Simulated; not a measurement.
# SrZrO3 (model cell, started as cubic perovskite with Zr in the octahedra): following an unstable mode, part 2 of 3

Aim: this structure of SrZrO3 (model cell, started as cubic perovskite with Zr in the octahedra) is to be tested for unstable modes, and one is followed downhill.

DFT LDA, scalar-relativistic, plane waves, PAW; PAW set soft_1.

So far, highest frequency on the path or at a solved wavevector (cm⁻¹): step 2 (the dispersion) 876. Also lowest frequency on the path (cm⁻¹): step 2 -195.

The structure was built from a prototype and need not be the compound's stable phase.

### 4. The mode frozen in, largest atomic shift 0.45 Å

The atoms are moved along the unstable eigenvector, the largest shift by 0.45 Å, with the cell fixed.

The input, input.yaml:

```yaml
crystal:
  lattice:
    - [4.0956561794, 4.0956561794, 0.0]
    - [4.0956561794, 0.0, 4.0956561794]
    - [4.0956561794, 0.0, -4.0956561794]
  atoms:
    - { symbol: Sr, position: [0.0, 0.0, 0.0] }
    - { symbol: Sr, position: [0.0, 0.5, 0.5] }
    - { symbol: Zr, position: [0.5, 0.25, 0.75] }
    - { symbol: Zr, position: [0.5, 0.75, 0.25] }
    - { symbol: O, position: [0.5776915927, -0.0776915927, -0.0776915927] }
    - { symbol: O, position: [0.4223084073, 0.5776915927, 0.5776915927] }
    - { symbol: O, position: [0.0, 0.4611542037, 0.0388457963] }
    - { symbol: O, position: [0.0, 0.0388457963, 0.4611542037] }
    - { symbol: O, position: [0.5, 0.0388457963, 0.4611542037] }
    - { symbol: O, position: [0.5, 0.4611542037, 0.0388457963] }
kpoints:
  mp_grid: { grid: [6, 6, 6] }
hamiltonian:
  xc: lda
  pseudopotentials: { kind: paw, paw: { folder: soft_1 }, xc_functional: pbe }
scf:
  occupations: { method: gaussian, width: 0.02 }
output:
  forces: true
  stress: true
  eigenvalues: true
```

On the command line:

```bash
dft run input.yaml --threads 4 --pin off --max-ram 16384MiB --backend cpu --events-out ev --progress --plain --runs-dir out
```

Numbers of over 12 decimals in the logs are rounded to 6 here.

Log:

```text
[...]
Crystal: 10 atoms, lattice volume = 137.404 Å³
Basis set: ecut = 420 eV, 2733 PW (Γ)
Bands: 50, of which v1, the nominal top of the filled ones, is band 40 counted from 1 (39 counted from 0)
Symmetry: 8 space group operations
[...]
k-points: 46 of 216
[...]
k-point 0: bands = [... 36 lower, 8.5723, 8.5913, 8.6933, 8.7138, 12.3629, 12.5074, 12.5674, 13.7900, ... 5 higher]
  k-point 1: bands = [... 36 lower, 8.4080, 8.5928, 8.6020, 8.6663, 12.6389, 12.7819, 12.8329, 14.1521, ... 5 higher]
  k-point 2: bands = [... 36 lower, 8.2114, 8.4746, 8.5394, 8.5708, 13.3182, 13.4088, 13.4595, 14.7309, ... 5 higher]
  k-point 45: bands = [... 36 lower, 8.1161, 8.2679, 8.4125, 8.6421, 13.2650, 13.9922, 14.4088, 14.5994, ... 5 higher]
[key lines of the parts left out:]
SCF converged after 9 iterations
Free energy (F): -18394.212842 eV
Fermi energy:    10.592037 eV
P = ⅓ Tr σ = -3.7165 GPa (-37.165 kbar)
```

Run time: 2.7 s. Hardware: 4 threads of Intel Xeon 6975P-C (Granite Rapids), shared host; peak memory 0.62 GiB; 10 s of CPU time.

Numbers from this step:

```
pressure                         : -3.717 GPa
gap on the k-mesh                : 3.542 eV
energy from the undistorted cell : -49.75 meV/atom
```

The energy, extrapolated to zero smearing, is -49.75 meV/atom against the undistorted cell.

The run ends at a pressure of -3.72 GPa, with forces up to 0.37 eV/Å.

### 5. Energy along the mode, all amplitudes (two of the runs are shown above)

An imaginary frequency means negative curvature, so the energy should fall and then rise again as anharmonic terms take over.

Numbers from this step:

* depth at the lowest point sampled: 49.75 meV/atom
* largest atomic shift at that point: 0.45 Å

The energy from the parent by largest atomic shift:

| largest atomic shift (Å) | energy from the parent (meV/atom) |
| --- | --- |
| 0.000 | 0 |
| 0.040 | -0.71 |
| 0.080 | -2.81 |
| 0.140 | -8.32 |
| 0.220 | -19.1 |
| 0.320 | -34.9 |
| 0.450 | -49.8 |
| 0.600 | -37.9 |

Displacement at unit largest shift by atom:

| atom | x (Å) | y (Å) | z (Å) | size |
| --- | --- | --- | --- | --- |
| Sr1 | 0.000 | 0.000 | 0.000 | 0.000 |
| Sr2 | 0.000 | 0.000 | 0.000 | 0.000 |
| Zr3 | 0.000 | 0.000 | 0.000 | 0.000 |
| Zr4 | 0.000 | 0.000 | 0.000 | 0.000 |
| O5 | -0.707 | 0.707 | 0.000 | 1.000 |
| O6 | 0.707 | -0.707 | 0.000 | 1.000 |
| O7 | 0.000 | 0.000 | -0.707 | 0.707 |
| O8 | 0.000 | 0.000 | 0.707 | 0.707 |
| O9 | 0.000 | 0.000 | 0.707 | 0.707 |
| O10 | 0.000 | 0.000 | -0.707 | 0.707 |

The lowest of the steps tried is at 0.45 Å, 49.8 meV/atom below the parent; the bottom of the well need not coincide with a step.

### 6. Relaxing from the distorted cell

Starting from the lowest point found, all atoms and the cell are let go, so that strain and other modes of the same symmetry can join in.

Changes to input.yaml since step 4:

```diff
@@ -22,3 +22,3 @@
 scf:
-  occupations: { method: gaussian, width: 0.02 }
+  occupations: { method: fixed }
 output:
@@ -27 +27,10 @@
   eigenvalues: true
+  write_density: true
+  write_potential: true
+  elf: true
+  volumetric_format: npy
+relax:
+  adjacent_minimum: "off"
+  f_tol: 0.002
+  max_steps: 120
+  cell: { stress_tol: 0.03 }
```

Log:

```text
[...]
Crystal: 10 atoms, lattice volume = 137.404 Å³
Basis set: ecut = 420 eV, 2733 PW (Γ)
Bands: 50, of which v1, the nominal top of the filled ones, is band 40 counted from 1 (39 counted from 0)
Symmetry: 8 space group operations
[...]
k-points: 46 of 216
[...]
SCF iter   1: F=—  HF=-18394.989649 eV  |F-HF|=—  |Δ(HF+E_count)|=         —  Δρ=5.69e-2  dr2=3.27e0  ethr=3.10e-3  ⟨swp⟩=5.8  Hψ=9666  notcnv=0  defer=317
[...]
SCF iter   9: F=-18394.212842 eV  HF=-18394.212842 eV  |F-HF|=1.91e-8  |Δ(HF+E_count)|=   4.58e-7  Δρ=5.25e-6  dr2=3.00e-8  ethr=1.25e-10  ⟨swp⟩=23.2  Hψ=26118  notcnv=0
SCF 1 converged in 9 iterations: F = -18394.212842 eV  dr2 = 3.00e-8
[...]
relax step   1: F+E_penalty+E_count = -18394.21284227 eV  Δ(F+E_penalty+E_count) = +0.000e0 eV  max|allowed force component| = 2.599e-1 eV/Å  Δτ_max = 0.0000 Å  P = -3.717 GPa  Ω = 137.404 Å³  (9 SCF iters, dr2 threshold 1.00e-7 eV, accepted)
Crystal: 10 atoms, lattice volume = 131.860 Å³
Basis set: ecut = 420 eV, 2645 PW (Γ)
[...]
iter 1 solved again at ethr=2.88e-4 eV; its pass at ethr=3.10e-3 eV (dr2=2.30e-1 eV) is discarded
[...]
SCF iter   7: F=-18394.301588 eV  HF=-18394.301588 eV  |F-HF|=1.33e-7  |Δ(HF+E_count)|=   5.21e-7  Δρ=1.81e-5  dr2=3.41e-7  ethr=1.25e-9  ⟨swp⟩=22.5  Hψ=25277  notcnv=0
SCF 2 converged in 7 iterations: F = -18394.301588 eV  dr2 = 3.41e-7
relax step   2: F+E_penalty+E_count = -18394.30158767 eV  Δ(F+E_penalty+E_count) = -8.875e-2 eV  max|allowed force component| = 3.021e-1 eV/Å  Δτ_max = 0.1150 Å  P = +2.721 GPa  Ω = 131.860 Å³  energy of the carried Pulay correction = +1.513e-2 eV  (7 SCF iters, dr2 threshold 1.00e-6 eV, accepted)
Crystal: 10 atoms, lattice volume = 132.710 Å³
[...]
SCF iter   7: F=-18394.336076 eV  HF=-18394.336076 eV  |F-HF|=2.65e-8  |Δ(HF+E_count)|=   1.41e-7  Δρ=1.03e-5  dr2=1.08e-7  ethr=1.25e-9  ⟨swp⟩=21.5  Hψ=23405  notcnv=0
SCF 3 converged in 7 iterations: F = -18394.336076 eV  dr2 = 1.08e-7
relax step   3: F+E_penalty+E_count = -18394.33607622 eV  Δ(F+E_penalty+E_count) = -3.449e-2 eV  max|allowed force component| = 1.381e-1 eV/Å  Δτ_max = 0.0646 Å  P = +1.246 GPa  Ω = 132.710 Å³  energy of the carried Pulay correction = +1.277e-2 eV  (7 SCF iters, dr2 threshold 1.00e-6 eV, accepted)
[...]
relax step   4: F+E_penalty+E_count = -18394.34533842 eV  Δ(F+E_penalty+E_count) = -9.262e-3 eV  max|allowed force component| = 3.889e-2 eV/Å  Δτ_max = 0.0189 Å  P = +0.232 GPa  Ω = 133.502 Å³  energy of the carried Pulay correction = +1.059e-2 eV  (6 SCF iters, dr2 threshold 1.00e-6 eV, accepted)
[...]
relax step   5: F+E_penalty+E_count = -18394.34674161 eV  Δ(F+E_penalty+E_count) = -1.403e-3 eV  max|allowed force component| = 5.918e-3 eV/Å  Δτ_max = 0.0129 Å  P = +0.027 GPa  Ω = 133.507 Å³  energy of the carried Pulay correction = +1.057e-2 eV  (5 SCF iters, dr2 threshold 3.19e-7 eV, accepted)
[...]
relax step   6: F+E_penalty+E_count = -18394.34667614 eV  Δ(F+E_penalty+E_count) = +6.547e-5 eV  max|allowed force component| = 1.736e-3 eV/Å  Δτ_max = 0.0017 Å  P = -0.037 GPa  Ω = 133.565 Å³  energy of the carried Pulay correction = +1.041e-2 eV  (5 SCF iters, dr2 threshold 1.03e-7 eV, accepted)
[...]
relax step   7: F+E_penalty+E_count = -18394.34676089 eV  Δ(F+E_penalty+E_count) = -8.476e-5 eV  max|allowed force component| = 1.627e-4 eV/Å  Δτ_max = 0.0004 Å  P = -0.000 GPa  Ω = 133.537 Å³  energy of the carried Pulay correction = +1.049e-2 eV  (4 SCF iters, dr2 threshold 8.79e-9 eV, accepted)
[...]
relax step   8: F+E_penalty+E_count = -18394.33753539 eV  Δ(F+E_penalty+E_count) = +9.226e-3 eV  max|allowed force component| = 3.740e-4 eV/Å  Δτ_max = 0.0000 Å  P = -0.115 GPa  Ω = 133.537 Å³  stress off target by 1.40e-1 GPa  SCF on the basis re-selected at this cell (its energy is not comparable with the rows above)  (7 SCF iters)
[...]
relax step   9: F+E_penalty+E_count = -18394.33783128 eV  Δ(F+E_penalty+E_count) = -2.959e-4 eV  max|allowed force component| = 2.139e-4 eV/Å  Δτ_max = 0.0005 Å  P = +0.003 GPa  Ω = 133.443 Å³  energy of the carried Pulay correction = +2.591e-4 eV  (4 SCF iters, dr2 threshold 4.90e-8 eV, accepted)
[...]
SCF iter   1: F=—  HF=-18394.337606 eV  |F-HF|=—  |Δ(HF+E_count)|=         —  Δρ=6.10e-6  dr2=2.04e-8  ethr=4.64e-7  ⟨swp⟩=3.9  Hψ=16258  notcnv=0  defer=368
eigensolver tolerance schedule: the retry pair's looser diagonalisation over-reported the residual by 18196.60 of it (diagonalisation noise at an unbounded share of the residual, at the tolerance the schedule requests for it); recorded, not acted on — ethr = c·dr2/N_el stays at c = 1.0e-1
[...]
SCF iter   2: F=—  HF=-18394.337603 eV  |F-HF|=—  |Δ(HF+E_count)|=   3.20e-6  Δρ=3.36e-6  dr2=7.47e-9  ethr=2.55e-11  ⟨swp⟩=4.0  Hψ=6326  notcnv=0  defer=363
[...]
SCF iter   5: F=-18394.337603 eV  HF=-18394.337603 eV  |F-HF|=0.00e0  |Δ(HF+E_count)|=  9.82e-11  Δρ=1.29e-7  dr2=1.06e-11  ethr=1.00e-12  ⟨swp⟩=19.6  Hψ=20134  notcnv=0
SCF 10 converged in 5 iterations: F = -18394.337603 eV  dr2 = 1.06e-11
[...]
relax step  10: F+E_penalty+E_count = -18394.33760321 eV  Δ(F+E_penalty+E_count) = +2.281e-4 eV  max|allowed force component| = 1.911e-4 eV/Å  Δτ_max = 0.0000 Å  P = +0.001 GPa  Ω = 133.443 Å³  stress off target by 4.43e-3 GPa  SCF on the basis re-selected at this cell (its energy is not comparable with the rows above)  (5 SCF iters)
[...]
SCF converged after 5 iterations
Free energy (F): -18394.337603 eV
[...]
Internal energy: -18394.337603 eV  (E = F + TS)
E sigma→0 (E₀):  -18394.337603 eV
Fermi energy:    9.072064 eV
[...]
--- Forces (eV/Å), atoms counted from 1 ---
  atom   1  Sr    -0.00019107     0.00019107     0.00000000
  atom   2  Sr     0.00019107    -0.00019107    -0.00000000
  atom   3  Zr     0.00000000     0.00000000    -0.00000000
  atom   4  Zr     0.00000000     0.00000000     0.00000000
  atom   5  O     -0.00018777     0.00018777    -0.00000000
  atom   6  O      0.00018777    -0.00018777     0.00000000
  atom   7  O     -0.00000000     0.00000000     0.00001415
  atom   8  O      0.00000000    -0.00000000    -0.00001415
  atom   9  O      0.00000000    -0.00000000    -0.00001415
  atom  10  O     -0.00000000     0.00000000     0.00001415
  max |Σ_I F_I| component: 8.67e-19 eV/Å
--- Stress (GPa, compression-positive) ---
        0.000867      -0.003561      -0.000000
       -0.003561       0.000867       0.000000
       -0.000000       0.000000       0.000685
  P = ⅓ Tr σ = 0.0008 GPa (0.008 kbar)
--- Band table (eV; the first three rows and the last of 46) ---
  k-point 0: bands = [... 36 lower, 8.8425, 8.8526, 8.9745, 9.0336, 12.7052, 12.9896, 13.0994, 14.3295, ... 6 higher]
  k-point 1: bands = [... 36 lower, 8.7540, 8.8485, 8.9121, 8.9195, 12.9731, 13.2613, 13.3413, 14.6573, ... 6 higher]
  k-point 2: bands = [... 36 lower, 8.5929, 8.7068, 8.8730, 8.9558, 13.6432, 13.8720, 13.9356, 15.0997, ... 6 higher]
  k-point 45: bands = [... 36 lower, 8.4799, 8.5789, 8.7544, 8.9623, 13.6991, 14.3263, 14.6768, 14.9404, ... 6 higher]
--- Relaxed structure (8 steps of the walk, 8 accepted, 2 SCFs on fresh bases) ---
  F+E_penalty+E_count = -18394.33760321 eV   max|allowed force component| = 1.911e-4 eV/Å   (the final SCF, on the basis selected at the relaxed cell)
  cell:  # Å, volume = 133.4435 Å³
    - [4.058422, 4.058422, 0.0]
    - [4.068987, -0.010566, 4.029930]
    - [4.068987, -0.010566, -4.029930]
  atoms:
    - { symbol: Sr, position: [-0.012423, 0.012423, 0.012423] }
    - { symbol: Sr, position: [0.012423, 0.487577, 0.487577] }
    - { symbol: Zr, position: [0.5, 0.250000, 0.750000] }
    - { symbol: Zr, position: [0.5, 0.75, 0.250000] }
    - { symbol: O, position: [0.587999, -0.087999, -0.087999] }
    - { symbol: O, position: [0.412001, 0.587999, 0.587999] }
    - { symbol: O, position: [8.673617379884035e-19, 0.450971, 0.049029] }
    - { symbol: O, position: [8.673617379884035e-19, 0.049029, 0.450971] }
    - { symbol: O, position: [0.5, 0.049029, 0.450971] }
    - { symbol: O, position: [0.5, 0.450971, 0.049029] }
```

The job ended after 27 s (4 threads; peak memory 0.69 GiB).

Step by step:

| step | energy less that of the first step (eV) | largest force component (eV/Å) | pressure (GPa) | volume (Å³) |
| --- | --- | --- | --- | --- |
| 1 | 0.0000 | 0.2599 | -3.72 | 137.40 |
| 2 | -0.0887 | 0.3021 | 2.72 | 131.86 |
| 3 | -0.1232 | 0.1381 | 1.25 | 132.71 |
| 4 | -0.1325 | 0.0389 | 0.23 | 133.50 |
| 5 | -0.1339 | 0.0059 | 0.03 | 133.51 |
| 6 | -0.1338 | 0.0017 | -0.04 | 133.57 |
| 7 | -0.1339 | 0.0002 | 0.00 | 133.54 |
| 8* | -0.1247 | 0.0004 | -0.12 | 133.54 |
| 9 | -0.1250 | 0.0002 | 0.00 | 133.44 |
| 10* | -0.1248 | 0.0002 | 0.00 | 133.44 |

Relaxation steps marked * repeat the geometry before them on a plane-wave basis chosen anew for their cell, so energy and pressure can jump there.

The run keeps the 8 symmetry operations that it works with, so distortions that break them were not tested.

| conventional cell, symmetrised | before | after | change |
| --- | --- | --- | --- |
| a (Å) | 5.792 | 5.739 | -0.9 % |
| b (Å) | 8.191 | 8.060 | -1.6 % |
| c (Å) | 5.792 | 5.769 | -0.4 % |
| volume (Å³/atom) | 13.74 | 13.34 | -2.9 % |

The atoms that moved most (Å, as changes of fractional coordinates times the final cell):

| atom | dx | dy | dz | length |
| --- | --- | --- | --- | --- |
| O10 | 0.000 | 0.000 | -0.082 | 0.082 |
| O9 | 0.000 | 0.000 | 0.082 | 0.082 |
| O8 | 0.000 | 0.000 | 0.082 | 0.082 |
| O7 | 0.000 | 0.000 | -0.082 | 0.082 |
| Sr1 | 0.051 | -0.051 | 0.000 | 0.072 |
| Sr2 | -0.051 | 0.051 | 0.000 | 0.072 |
| O5 | -0.042 | 0.042 | 0.000 | 0.059 |
| O6 | 0.042 | -0.042 | 0.000 | 0.059 |

This step gave:

```
pressure          : 8.07e-4 GPa
gap on the k-mesh : 3.633 eV
volume per atom   : 13.34 Å³
```

Valence density in the bc plane of the conventional cell at fractional x = 0.000, with atoms of Sr and Zr and O within 0.2 Å of it. It is the smooth field of the valence electrons, not physical close to the nuclei.

Ten even steps from '_' (0.0 e/Å³) to '@' (7.8 e/Å³), each cell a mean:
```
______..::::::::..____________..------..______
________..::::..________________..::..________
__________....________________________________
______________________________________________
________________________________......________
....________________......____..==**==..____..
==--..____________..--====::__..**@@**..__::==
++==..__..::::..__::==++++--....--++--....--++
++==....--####--....==++++::______..______--++
--::____--%%%%--____::--::..______________..::
________..----..______________________________
______________________________________________
______________________________________________
__________....__________________..::..________
________::::::::______________..------..______
______..--::::::..____________::--::--::______
```
Columns run along b (8.1 Å), rows up along c (5.8 Å), edges of the conventional cell, whose origin can differ from the input's. Atoms in or near the plane, at fractional coordinates: Sr at (0.75, 0.01), Sr at (0.25, 0.99), Zr at (0.00, 0.50), Zr at (0.50, 0.50), O at (0.25, 0.41), O at (0.75, 0.59).

ELF in the bc plane of the conventional cell at fractional x = 0.000, with atoms of Sr and Zr and O within 0.2 Å of it. It is the smooth field of the valence electrons, not physical close to the nuclei.

Values, 9 rows by 16 columns, each cell a mean:
```
0.03 0.11 0.67 0.66 0.55 0.77 0.26 0.03 0.03 0.12 0.68 0.74 0.67 0.78 0.28 0.03
0.08 0.06 0.18 0.55 0.62 0.30 0.07 0.08 0.07 0.04 0.14 0.33 0.35 0.21 0.05 0.05
0.15 0.09 0.05 0.05 0.06 0.05 0.07 0.13 0.14 0.08 0.40 0.68 0.69 0.55 0.13 0.12
0.68 0.47 0.13 0.42 0.48 0.20 0.29 0.67 0.69 0.44 0.52 0.69 0.57 0.70 0.33 0.67
0.48 0.65 0.40 0.75 0.73 0.57 0.48 0.62 0.47 0.66 0.33 0.74 0.76 0.49 0.48 0.62
0.60 0.32 0.54 0.72 0.63 0.71 0.26 0.55 0.59 0.32 0.09 0.26 0.31 0.12 0.20 0.54
0.08 0.06 0.29 0.52 0.54 0.40 0.10 0.07 0.09 0.08 0.05 0.09 0.11 0.05 0.07 0.09
0.06 0.04 0.25 0.49 0.52 0.35 0.07 0.05 0.07 0.06 0.30 0.71 0.76 0.47 0.09 0.06
0.02 0.15 0.76 0.64 0.51 0.82 0.36 0.02 0.02 0.14 0.74 0.56 0.39 0.79 0.33 0.03
```
Columns run along b (8.1 Å), rows up along c (5.8 Å), edges of the conventional cell, whose origin can differ from the input's. Atoms in or near the plane, at fractional coordinates: Sr at (0.75, 0.01), Sr at (0.25, 0.99), Zr at (0.00, 0.50), Zr at (0.50, 0.50), O at (0.25, 0.41), O at (0.75, 0.59).

Electrostatic potential energy in the bc plane of the conventional cell at fractional x = 0.000, with atoms of Sr and Zr and O within 0.2 Å of it. With pseudopotentials it is smooth inside the atoms' cores, unlike the true potential.

Ten even steps from '_' (-110 eV) to '@' (14 eV), each cell a mean:
```
@@@@@@%%::____--%%@@@@@@@@@@@@**..__..**@@@@@@
@@@@@@%%**----**%%@@@@@@@@@@@@%%**++**%%@@@@@@
@@@@@@@@%%%%%%%%@@@@@@@@@@@@@@@@@@@@@@@@@@@@@@
@@@@@@@@@@@@@@@@@@@@@@@@@@@@@@@@@@@@@@@@@@@@@@
@@@@@@@@@@@@@@@@@@@@@@@@@@@@@@@@@@%%@@@@@@@@@@
####@@@@@@@@@@@@@@@@######%%@@@@##**##@@@@%%##
++++##@@@@@@@@@@@@##++++++**%%%%**++**%%%%**++
==++##@@@@%%%%@@@@##++====++%%@@##**##@@%%++==
==++##@@##****##@@##++====**%%@@@@@@@@@@%%**==
++**%%@@##****##@@%%**++**##@@@@@@@@@@@@@@##**
%%%%@@@@%%####%%@@@@%%%%%%@@@@@@@@@@@@@@@@@@%%
@@@@@@@@@@@@@@@@@@@@@@@@@@@@@@@@@@@@@@@@@@@@@@
@@@@@@@@@@@@@@@@@@@@@@@@@@@@@@@@@@@@@@@@@@@@@@
@@@@@@@@%%%%%%%%@@@@@@@@@@@@@@%%##**##%%@@@@@@
@@@@@@%%**::::**%%@@@@@@@@@@@@##::__::##@@@@@@
@@@@@@%%::____::%%@@@@@@@@@@%%++______++%%@@@@
```
Columns run along b (8.1 Å; values clipped at the 3rd and 97th percentile), rows up along c (5.8 Å), edges of the conventional cell, whose origin can differ from the input's. Atoms in or near the plane, at fractional coordinates: Sr at (0.75, 0.01), Sr at (0.25, 0.99), Zr at (0.00, 0.50), Zr at (0.50, 0.50), O at (0.25, 0.41), O at (0.75, 0.59).

The distorted start has space group Imma; the relaxation ends in Imma.

### 7. The new phase in its own primitive cell

The relaxed structure is symmetrised, reduced to its primitive cell and relaxed tightly, as its phonons need.

The input, input.yaml:

```yaml
crystal:
  lattice:
    - [-2.8697374246, 4.0299300197, 2.8846798034]
    - [2.8697374246, -4.0299300197, 2.8846798034]
    - [2.8697374246, 4.0299300197, -2.8846798034]
  atoms:
    - { symbol: Sr, position: [0.7624226298, 0.0124226298, 0.75] }
    - { symbol: Sr, position: [0.2375773702, 0.9875773702, 0.25] }
    - { symbol: Zr, position: [0.5, 0.5, 0.0] }
    - { symbol: Zr, position: [0.0, 0.5, 0.5] }
    - { symbol: O, position: [0.662001305, 0.412001305, 0.25] }
    - { symbol: O, position: [0.337998695, 0.587998695, 0.75] }
    - { symbol: O, position: [0.7990293406, 0.0, 0.2990293406] }
    - { symbol: O, position: [0.2009706594, 0.0, 0.7009706594] }
    - { symbol: O, position: [0.2009706594, 0.5, 0.2009706594] }
    - { symbol: O, position: [0.7990293406, 0.5, 0.7990293406] }
kpoints:
  mp_grid: { grid: [6, 6, 6] }
hamiltonian:
  xc: lda
  pseudopotentials: { kind: paw, paw: { folder: soft_1 }, xc_functional: pbe }
scf:
  occupations: { method: fixed }
output:
  forces: true
  stress: true
  eigenvalues: true
relax:
  adjacent_minimum: "off"
  f_tol: 0.001
  max_steps: 60
  cell: { stress_tol: 0.01 }
```

Log:

```text
[...]
Crystal: 10 atoms, lattice volume = 133.443 Å³
Basis set: ecut = 420 eV, 2661 PW (Γ)
Bands: 50, of which v1, the nominal top of the filled ones, is band 40 counted from 1 (39 counted from 0)
Symmetry: 8 space group operations
[...]
k-points: 46 of 216
[...]
- { symbol: Zr, position: [0.5, 0.5, 0.0] }
    - { symbol: Zr, position: [0.0, 0.500000, 0.500000] }
    - { symbol: O, position: [0.662001305, 0.412001305, 0.250000] }
    - { symbol: O, position: [0.337999, 0.587999, 0.750000] }
    - { symbol: O, position: [0.799029, 5.551115123125783e-17, 0.299029] }
    - { symbol: O, position: [0.200971, -2.7755575615628914e-17, 0.700971] }
    - { symbol: O, position: [0.2009706594, 0.5, 0.200971] }
    - { symbol: O, position: [0.799029, 0.5, 0.799029] }
[key lines of the parts left out:]
SCF converged after 7 iterations
Free energy (F): -18394.337603 eV
Fermi energy:    9.072065 eV
P = ⅓ Tr σ = 0.0008 GPa (0.008 kbar)
```

Wall time 6 s (4 threads); peak memory 0.66 GiB; 23 s of CPU time.

Little changed from the start: no atom moved by 0.005 Å and no cell edge by 0.1 %.

This step gave:

| Item | Value |
| --- | --- |
| pressure | 8.08e-4 GPa |
| direct gap on mesh | 3.672 eV |

The largest force component left is 0.27 meV/Å and the pressure is 0.001 GPa, within the tolerances set. The cell now holds 13.34 Å³/atom.

[end of part 2 of 3]

[Logs are printed without paths, hosts, clocks, repeated set-up lines and the standing remarks that a program may print on its own settings, such as how far it seeks lower states.]

[Hosts, paths, dates, database ids (printed as entryN), source tags and the programs' standing remarks are cut or masked in the printed files.]
